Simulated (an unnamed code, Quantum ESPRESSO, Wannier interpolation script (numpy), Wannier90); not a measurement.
# 1T FeS2 monolayer: intrinsic Hall effects, part 3 of 3

Wanted: a Wannier model of 1T FeS2 monolayer with spin–orbit coupling, checked against the run, and its Hall response.

Quantum ESPRESSO and Wannier90; PBE, plane waves, spinors with spin–orbit coupling; Wannier interpolation.

So far. Step 4 (The state with spin–orbit coupling): The run ends ferromagnetic, in the typed pattern.

## Step 11: Berry-phase sums

Level of this step: Wannier interpolation of PBE plane-wave DFT on spinors with spin-orbit coupling, PseudoDojo norm-conserving fully relativistic potentials; rigid bands, intrinsic parts; majority spin along the axis (Wannier interpolation script (numpy)).

Now the model is summed over the zone. Several meshes show the convergence; the finer ones use the symmetry of the state to skip equivalent points.

A script takes Wannier90's subspace and gauge as they are, with no iterations of its own, and reads the exact spin matrices. Pairs of states closer than 0.02 eV are damped in the spin and orbital sums (the key broadening serves the optics alone). Meshes are rounded to multiples of the Wannier mesh, and the results are averaged over the point group, which imposes its zeros and equalities. The cell holds 15.7 Å along the normal, vacuum included. Logs give S/cm of that cell; tables and results give the sheet's conductance, and components with a current or field along the normal have no meaning. The axis is that of the majority spin, which the programs print as a positive magnetization.

File berry.in:

```
seed = w
model = wannier90
reduce_mesh = true
fermi_energy = -0.23740
temperature = 100
threads = 4
electrons = 20
moments = -0.000 -0.000 1.664  0.000 -0.000 0.032  0.000 -0.000 0.032
meshes = 60 60 1  125 125 1  190 190 1
outer_window = -15.41 22.44
frozen_window = -15.41 2.76
broadening = 0.1
plane = -0.5 -0.5 -0.0  1 0 0  0 1 0
plane_points = 61
node_window = 0.2
node_mesh = 14
```

Started as:

```sh
$ python berry.py berry.in
```

The program printed:

```text
Wannier interpolation of Berry-phase quantities

 bands 94, functions 28, k-points 25 (5 5 1), neighbours 8
 states in the outer window: 76 to 93; frozen: 26 to 26
 subspace: Omega_I = 24.4043 A^2 [...]; least singular value of the projections 3.80e-01; [...]; share on the trial orbitals 0.9748
 total spread 28.9486 A^2
   n      centre (A)                     spread (A^2)
   1    0.0000    0.0000    7.8700     2.1867
   2    0.0000    0.0000    7.8700     2.2625
   3    0.0000    0.0000    7.8700     0.5873
   4    0.0000    0.0000    7.8700     0.7061
   5    0.0000    0.0000    7.8700     0.6029
   6    0.0000    0.0000    7.8700     0.6833
[...]
sums are averaged over 12 operations of the point group (6 with time reversal)
 Fermi level of the model for 20 electrons at 100 K: -0.2254 eV (+12 meV from the typed one)
 model ready after 1 s

 anomalous Hall conductivity at the Fermi level (S/cm)
   mesh            T = 0: yz          zx          xy    |  T: yz          zx          xy       seconds   points summed
   60   60    1          0.0         0.0      -100.7  |         0.0         0.0      -102.3       1.2      3600
  125  125    1          0.0         0.0       -99.2  |         0.0         0.0      -100.2       0.6      1625
  190  190    1          0.0         0.0       -98.5  |         0.0         0.0      -100.1       1.1      3500
 mesh 60 60 1: spin Hall z:xy x:yz y:zx      52.0      -3.7      -2.1; orbital    -575.3    -113.9    1005.6; Nernst   0.000   0.000   0.168
 mesh 125 125 1: spin Hall z:xy x:yz y:zx      51.1      -3.7      -2.1; orbital    -578.0    -114.0    1004.6; Nernst   0.000   0.000   0.142
 mesh 190 190 1: spin Hall z:xy x:yz y:zx      51.1      -3.7      -2.1; orbital    -577.9    -114.0    1004.4; Nernst   0.000   0.000   0.152
 largest part removed by the averaging on the shifted mesh 60 60 1 (noise of model and mesh): ahc 0, shc 0, ohc 16

 at the Fermi level, T = 100 K: states below 20.000, density of states 1.819 /eV a cell
 anomalous Nernst conductivity yz zx xy (A/(m K)):     0.000     0.000     0.152
 plasma energies xx yy zz (eV):    0.941    0.941    0.000
 spin moment of the model (muB):    0.000    0.000    1.867
 orbital moment about the atoms (muB):   0.0000   0.0000   0.0462
 spin Hall conductivity ((hbar/e) S/cm); rows current, columns field
   x       -16.8        0.0        0.0
             0.0       16.8       -3.7
             0.0        2.1        0.0
   y         0.0       16.8        3.7
            16.8        0.0        0.0
            -2.1        0.0        0.0
   z         0.0       51.1        0.0
           -51.1        0.0        0.0
             0.0        0.0        0.0
 orbital (atom-centred) Hall conductivity ((hbar/e) S/cm); rows current, columns field
   x       190.0        0.0        0.0
             0.0     -190.0     -114.0
             0.0    -1004.4        0.0
   y         0.0     -190.0      114.0
          -190.0        0.0        0.0
          1004.4        0.0        0.0
   z         0.0     -577.9        0.0
           577.9        0.0        0.0
             0.0        0.0        0.0
[...]
curvature map on 61 x 61 points: largest |Omega| x y z (A^2)        0.1        0.2       43.9

 touching points of neighbouring bands within 0.2 eV: 0 found (0 s; the search isn't exhaustive)
    k (fractional)              lower band  E-EF (eV)  Chern number

 done after 6 s
```

Run time: 6 s. Hardware: 4 threads of Arm Neoverse V2, shared host; peak memory 0.19 GiB.

The model follows the run's bands within 1.5 eV of the Fermi energy to 10 meV r.m.s. and 53 meV at worst, inside the 50 and 400 meV that were set as limits.

On the meshes from coarse to fine the Hall conductance at 100 K reads -0.416, -0.407 and -0.407 e²/h. The last step changes it by under 1 %, so at the Fermi energy the sum has settled for this model.

On the meshes from coarse to fine the spin Hall component z:xy at 100 K reads 0.211, 0.208 and 0.208 (hbar/e) e²/h. The last step changes it by under 1 %, so at the Fermi energy the sum has settled for this model.

T = 100 K, mesh [190, 190, 1]. The anomalous Hall conductivity, xy by shift of the Fermi energy, zero at the neutral filling:

| shift of the Fermi energy (eV) | anomalous Hall conductivity, xy (e²/h) |
| --- | --- |
| -1.50 | 0.86 |
| -1.35 | 0.588 |
| -1.20 | 0.379 |
| -1.05 | 0.296 |
| -0.95 | 0.065 |
| -0.80 | -0.056 |
| -0.65 | -0.017 |
| -0.50 | 1.49 |
| -0.35 | -0.045 |
| -0.20 | -0.171 |
| -0.05 | -0.302 |
| 0.00 | -0.407 |
| 0.05 | -0.556 |
| 0.20 | 0.132 |
| 0.35 | -1.97 |
| 0.50 | 0.709 |
| 0.65 | 0.002 |
| 0.80 | 0.023 |
| 0.95 | 0.007 |
| 1.05 | -0.002 |
| 1.20 | 0.223 |
| 1.35 | -0.044 |
| 1.50 | -0.433 |

Bands and moments of 0 K. The anomalous Nernst conductivity, xy by T:

| T (K) | anomalous Nernst conductivity, xy (nA/K) |
| --- | --- |
| 50 | 0.123 |
| 100 | 0.239 |
| 150 | 0.356 |
| 200 | 0.455 |
| 300 | 0.557 |
| 400 | 0.54 |
| 500 | 0.472 |

T = 100 K, mesh [190, 190, 1]. The spin Hall conductivity, z:xy by shift of the Fermi energy, zero at the neutral filling:

| shift of the Fermi energy (eV) | spin Hall conductivity, z:xy ((hbar/e) e²/h) |
| --- | --- |
| -1.50 | 0.272 |
| -1.35 | -0.047 |
| -1.20 | -0.03 |
| -1.05 | -0.004 |
| -0.95 | -0.013 |
| -0.80 | -0.02 |
| -0.65 | -0.064 |
| -0.50 | -0.583 |
| -0.35 | -0.028 |
| -0.20 | 0.037 |
| -0.05 | 0.146 |
| 0.00 | 0.208 |
| 0.05 | 0.3 |
| 0.20 | 0.059 |
| 0.35 | -0.936 |
| 0.50 | 0.317 |
| 0.65 | -0.01 |
| 0.80 | -0.018 |
| 0.95 | -0.01 |
| 1.05 | -0.005 |
| 1.20 | -0.089 |
| 1.35 | 0.003 |
| 1.50 | 0.076 |

Sign(Ω) log10(1 + |Ω|/Å²), Ω along z of the filled states over k along [1.0, 0.0, 0.0] and k along [0.0, 1.0, 0.0].

Ten even steps from '0' (-0.57) to '9' (1.25), each cell a mean:
```
333333211233333333332000233323
333333333333333332332211122332
333333333333333333332222222233
333333333333333333332222332223
233333333333333333332012232101
023333332333333333333100222200
123333332233332233333321122211
333333333333333333333333333322
333333333336777533333333333333
333333333337999974333333333322
333333332337977797432233333333
333333332234797779732223333333
223333333333479999733333333333
333333333333335777633333333333
323333333333333333333333333333
112221123333332233332233333321
002222001333333233333333333320
101232211233333333333333333332
322233322233333333333333333333
332222222233333333333333333333
233221112233233333333333333333
323332000233333333332112333333
```
Columns: k along [1.0, 0.0, 0.0] from -0.5 to 0.5; rows upwards: k along [0.0, 1.0, 0.0] from -0.5 to 0.5.

## Step 12: Spin Hall conductivity by postw90

postw90 gives one component by its own formula, as a check of size and sign.

File w.win:

```
(the same file with)
berry = true
berry_task = shc
shc_method = qiao
berry_kmesh = 55 55 1
shc_alpha = 1
shc_beta = 2
shc_gamma = 3
kubo_adpt_smr = false
kubo_smr_fixed_en_width = 0.05
fermi_energy_min = -1.2374
fermi_energy_max = 0.7626
fermi_energy_step = 0.1
```

Started as:

```sh
$ OMP_NUM_THREADS=1 mpirun -n 4 postw90.x w > shc.out
```

The program printed:

```text
[excerpt: banners, tables of k-points and intermediate centres left out]
                                    SYSTEM
                                    ------
                              Lattice Vectors (Ang)
                    a_1     3.199384  -0.000000  -0.000000
                    a_2    -1.599692   2.770748   0.000000
                    a_3    -0.000000  -0.000000  15.740000
                   Unit Cell Volume:     139.53015  (Ang^3)
                        Reciprocal-Space Vectors (Ang^-1)
                    b_1     1.963874   1.133843   0.000000
                    b_2     0.000000   2.267686   0.000000
                    b_3     0.000000   0.000000   0.399186
 *----------------------------------------------------------------------------*
 |   Site       Fractional Coordinate          Cartesian Coordinate (Ang)     |
 +----------------------------------------------------------------------------+
 | fe   1   0.00000   0.00000   0.50000   |   -0.00000   0.00000   7.87000    |
 | s    1   0.33333   0.66667   0.58453   |   -0.00000   1.84717   9.20053    |
 | s    2   0.66667   0.33333   0.41547   |    1.59969   0.92358   6.53947    |
 *----------------------------------------------------------------------------*
 *-------------------------------- POSTW90 -----------------------------------*
 |  Number of Wannier Functions               :                28             |
 |  Number of electrons per state             :                 1             |
 |  Scissor shift applied to conduction bands :             0.000             |
 |  Number of valence bands                   :       not defined             |
 |  Fermi energy     :      21 steps from   -1.237 to    0.763 eV             |
 |  Output verbosity (1=low, 5=high)          :                 1             |
[... cut ...]
 | Completeness relation is fully satisfied [Eq. (B1), PRB 56, 12847 (1997)]  |
 +----------------------------------------------------------------------------+
 |                  b_k Vectors (Ang^-1) and Weights (Ang^2)                  |
 |                  ----------------------------------------                  |
 |            No.         b_k(x)      b_k(y)      b_k(z)        w_b           |
 |            ---        --------------------------------     --------        |
 +----------------------------------------------------------------------------+
 |                           b_k Directions (Ang^-1)                          |
 |                           -----------------------                          |
 |            No.           x           y           z                         |
 |            ---        --------------------------------                     |
 +----------------------------------------------------------------------------+
 Reading restart information from file w.chk :
 written on   at 21:02:06 ... done
 Reading overlaps from w.mmn in get_AA_R
 Computed and read Wannier centres different. This can happen for guiding_centres=T
 Reading spin matrices from w.spn in get_SS_R : Created
 Reading spin matrices from w.spn in get_SHC_R : Created
 Reading overlaps from w.mmn in get_SHC_R
 Properties calculated in module  b e r r y
   * Spin Hall Conductivity
     Qiao's SHC (Phys.Rev.B 98.214402)
     Fermi energy scan
 Calculation started
   k-points       wall      diff
 Interpolation grid: 55 55 1
 Using fixed smearing
       fixed smearing width    0.050 eV
 Output data files related to Spin Hall conductivity:
   * w-shc-fermiscan.dat
 All done: postw90 exiting
```

Hardware: 4 MPI ranks.

T = 0 K, mesh [55, 55, 1]. Spin Hall conductivity, z:xy against shift of the Fermi energy, zero at the Fermi energy typed for the model:

| shift of the Fermi energy (eV) | spin Hall conductivity, z:xy ((hbar/e) e²/h) |
| --- | --- |
| -1.000 | -0.038 |
| -0.900 | -0.015 |
| -0.800 | -0.024 |
| -0.700 | -0.043 |
| -0.600 | -0.077 |
| -0.500 | -0.324 |
| -0.400 | -0.066 |
| -0.300 | -0.012 |
| -0.200 | 0.033 |
| -0.100 | 0.089 |
| 0.000 | 0.179 |
| 0.100 | 0.314 |
| 0.200 | 0.037 |
| 0.300 | -0.016 |
| 0.400 | -0.374 |
| 0.500 | 0.217 |
| 0.600 | -0.006 |
| 0.700 | -0.008 |
| 0.800 | -0.011 |
| 0.900 | -0.027 |
| 1.000 | -0.004 |

The scan is centred on the Fermi energy typed for the model. At zero temperature and on this coarse mesh it is a rough check: at zero shift it gives 0.179 against 0.208 from the script's dense sum.

## Step 13: Size in conductance quanta

The log gives -100.1 S/cm for a cell 15.74 Å high. A sheet's conductance is that value times the height: -100.1 S/cm × 15.74×10⁻⁸ cm = -1.575×10⁻⁵ S. One quantum is e²/h = 3.874×10⁻⁵ S, so the sheet carries -0.407 e²/h, whatever the vacuum.

## Step 14: Outcome

```
state                                                     : ferromagnetic
anomalous Hall conductivity at 100 K, σ_xy                : -0.407 e²/h
anomalous Nernst conductivity at 100 K, α_xy              : 0.24 nA/K
spin Hall conductivity z:xy (spin:current,field) at 100 K : 0.208 (hbar/e) e²/h
Wannier functions                                         : 28, miss along the path 10 meV r.m.s. near the Fermi energy
```

In words: At 100 K the intrinsic Hall conductivity of the sheet is -0.407 e²/h. The spin Hall conductivity z:xy is 0.208 (hbar/e) e²/h. A shift of the Fermi energy by ±0.1 eV moves the largest component between -0.605 and -0.225 e²/h, so doping, disorder or another functional can change it much. The curvature on the map reaches about 44 Å². In the results only the spin Hall component with the spin along the moments is given; where spin–orbit splittings are small, it also hangs on the damping of close pairs (0.02 eV here). Only the intrinsic part is computed; wherever there are carriers, scattering adds side-jump and skew parts of either sign. The typed magnetic state was kept; it was not shown to be the lowest, and a real sample may order otherwise.

[Logs and program files are shortened in this print: banners, set-up blocks, solver, clock and traceback lines can be left out without a mark of their own.]

[Logs are printed without paths, hosts, clocks, repeated set-up lines and the standing remarks that a program may print on its own settings, such as how far it seeks lower states.]

[Hosts, paths, dates, database ids (printed as entryN), source tags and the programs' standing remarks are cut or masked in the printed files.]

[Where a cell is said to come from a database of computed structures, the database is the Materials Project.]

[Lattice constants of own cells that a recipe calls measured were typed without a cited source.]

[This study's Quantum ESPRESSO runs used version 7.5.]
